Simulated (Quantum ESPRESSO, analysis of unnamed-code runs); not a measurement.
Records of electronic-structure calculations.

### AlN (P6_3mc):Mg_Al-H (0), modes by finite differences (Quantum ESPRESSO)

The cell holds 97 atoms: 47 Al, 48 N, 1 Mg and 1 H. Its edges and angles: a = 10.850 Å, b = 10.850 Å, c = 10.049 Å, α = 90.0°, β = 90.0°, γ = 120.0°. It derives from AlN. Nearest the centre at fractional (0.500, 0.667, 0.440): N82 at 0.27 Å, H97 at 1.31 Å, Mg77 at 1.89 Å, Al76 at 2.03 Å, Al30 at 2.03 Å, Al73 at 2.05 Å, N80 at 3.10 Å, N33 at 3.10 Å.

| Item | Value |
| --- | --- |
| method | Quantum ESPRESSO plane-wave DFT, PBE, GBRV 1.5 PBE potentials; relaxation of all atoms of a defect supercell at fixed charge in a uniform background (and 2 further levels or steps) |
| program | Quantum ESPRESSO 7.5 and analysis of the unnamed code runs 0.2.0 |
| settings of one run | cutoff 612.256 eV, 204 bands, valence Al: 3.0, Mg: 10.0, H: 1.0, N: 5.0 e, potential kinds Al: us, Mg: us, H: us, N: us |
| cost | 31 runs, 33 min in all on 4 MPI ranks of Arm Neoverse V1, shared host (the runs of this entry) |
| notes | The program’s warnings: negative rho. Limits: harmonic modes at zero temperature, one cell at the zone centre, and PBE’s own bond lengths, which move frequencies by a few per cent; hydrogen in a bridge or a short hydrogen bond is strongly anharmonic, and modes on the outer displaced atoms depend on the cut. |
| atoms displaced | 5 |
| highest modes | 3185, 959, 953, 605 cm⁻¹ |
| highest mode lies on | H97, share 0.94 |

The highest mode lies at 3185 cm⁻¹, with a share of 0.94 on H97. In the relaxed cell the nearest neighbours of H97 are N82 at 1.05 Å, Al30 at 2.02 Å and Al76 at 2.02 Å.

[Hosts, paths, dates, database ids (printed as entryN), source tags and the programs' standing remarks are cut or masked in the printed files.]
